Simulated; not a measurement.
## I(V) of Hf(0001) / 5.0 Å / 2 layers Mg(0001) / 4.5 Å / Hf(0001)

The cell holds 22 atoms: 20 Hf and 2 Mg. Its edges and angles: a = 3.197 Å, b = 3.197 Å, c = 71.646 Å, α = 90.0°, β = 90.0°, γ = 120.0°. It derives from Hf and Mg. Regions: left lead, 10 atoms (10 Hf); right lead, 10 atoms (10 Hf); film, 2 atoms (2 Mg). Vacuum lies along c.

```
method                                   : plane-wave DFT, PBE, PAW files; density and current solved under bias between two reservoirs (Landauer), atoms on ideal sites; PAW set soft_1
program                                  : unnamed code
settings of one run                      : cutoff 420 eV, 7×7×1 k-mesh, Fermi-Dirac occupations, smearing width 0.1 eV, lead face Hf(0001), film Mg(0001), film layers 2, gap left 5 Å, gap right 4.5 Å, PAW set soft 1
cost                                     : 2 runs, 39 min in all on 4 threads of Arm Neoverse V1, shared host (the runs of this entry)
notes                                    : The program’s warnings: xc potential rough in thin density. On every other k-point the current without the probe differs by up to 31 % (at 0.5 V), so the mesh isn’t converged. Spin-orbit coupling is left out, which matters for Hf.
conductance at 0 V, with the probe       : 7.4e13 S/m²
current density at 0.5 V, with the probe : 1.91e13 A/m²
voltage drop at 0.5 V, with the probe    : 0.444 V
```

With the voltage probe the junction passes 1.9e13 A/m² at 0.5 V and has a conductance of 7.4e13 S/m² at 0 V. With 0.084 G0 per surface cell the junction lies between tunnelling and contact.

[Logs are printed without paths, hosts, clocks, repeated set-up lines and the standing remarks that a program may print on its own settings, such as how far it seeks lower states.]

[Hosts, paths, dates, database ids (printed as entryN), source tags and the programs' standing remarks are cut or masked in the printed files.]
